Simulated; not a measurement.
Rows from a G0W0 calculation on Zr2CO2 (MXene monolayer) (G0W0 on PBE, plane waves, PAW; PAW set soft_1; 6×6×1 mesh, 102 empty bands, screening to 28 eV, PAW set soft_1 files), in eV. Spin-orbit coupling is left out.

| row | k | band | start | Σx | Σc at the solution | Vxc |
| --- | --- | --- | --- | --- | --- | --- |
| A | Γ | v1 | -5.356 | -18.701 | 2.217 | -16.851 |
| B | (0.000, -0.500, 0.000) | v1 | -6.367 | -18.792 | 2.582 | -16.477 |
| C | (0.000, -0.500, 0.000) | v2 | -6.697 | -19.859 | 3.093 | -16.890 |
| D | Γ | c1 | -3.501 | -11.042 | -4.334 | -16.704 |
| E | (0.000, -0.500, 0.000) | c1 | -4.414 | -12.457 | -3.148 | -16.639 |
| F | (0.000, -0.500, 0.000) | c2 | -2.182 | -10.938 | -4.894 | -17.156 |

Q: Work out each quasiparticle level and how far it moved.

The quasiparticle equation reads E = start + Σx + Σc(E) − Vxc.

| row | E (eV) | shift (eV) |
| --- | --- | --- |
| A | -4.990 | +0.367 |
| B | -6.100 | +0.267 |
| C | -6.573 | +0.124 |
| D | -2.172 | +1.328 |
| E | -3.380 | +1.034 |
| F | -0.858 | +1.325 |

Limits: not at the basis limit; coarse mesh for a sheet; no spin-orbit coupling.

Wall times in the study that this comes from, which may hold more runs than are used here (Zr2CO2, cutoff 420 eV), all on 4 threads of Arm Neoverse V1, shared host:

| run | level | atoms | k-mesh | empty bands | screening cutoff | frequencies | wall time |
| --- | --- | --- | --- | --- | --- | --- | --- |
| cell relaxation | PBE-D3(BJ) | 5 | 9×9×1 | – | – | – | 15 s |
| SCF and bands | PBE | 5 | 6×6×1 | – | – | – | 3 s |
| G0W0 | PBE | 5 | 6×6×1 | 244 | 50 eV | contour deformation | 43 s |
| SCF and bands | HSE06 | 5 | 6×6×1 | – | – | – | 59 s |
| SCF and bands | PBE, spin-orbit | 5 | 6×6×1 | – | – | – | 11 s |
| G0W0 | PBE | 5 | 6×6×1 | 102 | 28 eV | contour deformation | 17 s |
| G0W0 (altered settings) | PBE | 5 | 3×3×1 | 230 | 100 eV | contour deformation | 20 s |
| cell relaxation | PBE-D3(BJ) | 10 | 9×9×1 | – | – | – | 91 s |
| SCF and bands | PBE | 10 | 6×6×1 | – | – | – | 9.5 s |
| SCF | PBE | 10 | 12×12×1 | – | – | – | 12 s |
| G0W0 | PBE | 10 | 6×6×1 | 344 | 50 eV | contour deformation | 3.1 min |
| SCF and bands | HSE06 | 10 | 6×6×1 | – | – | – | 2.7 min |
| SCF and bands | PBE, spin-orbit | 10 | 6×6×1 | – | – | – | 44 s |
| G0W0 | PBE | 10 | 6×6×1 | 144 | 28 eV | contour deformation | 73 s |

[Runs of the session that timed out or met a known fault of the program may be left out.]

[Cells called generated may have been cut or substituted from an entry of the Crystallography Open Database or the Materials Project.]

[Hosts, paths, dates, database ids (printed as entryN), source tags and the programs' standing remarks are cut or masked in the printed files.]
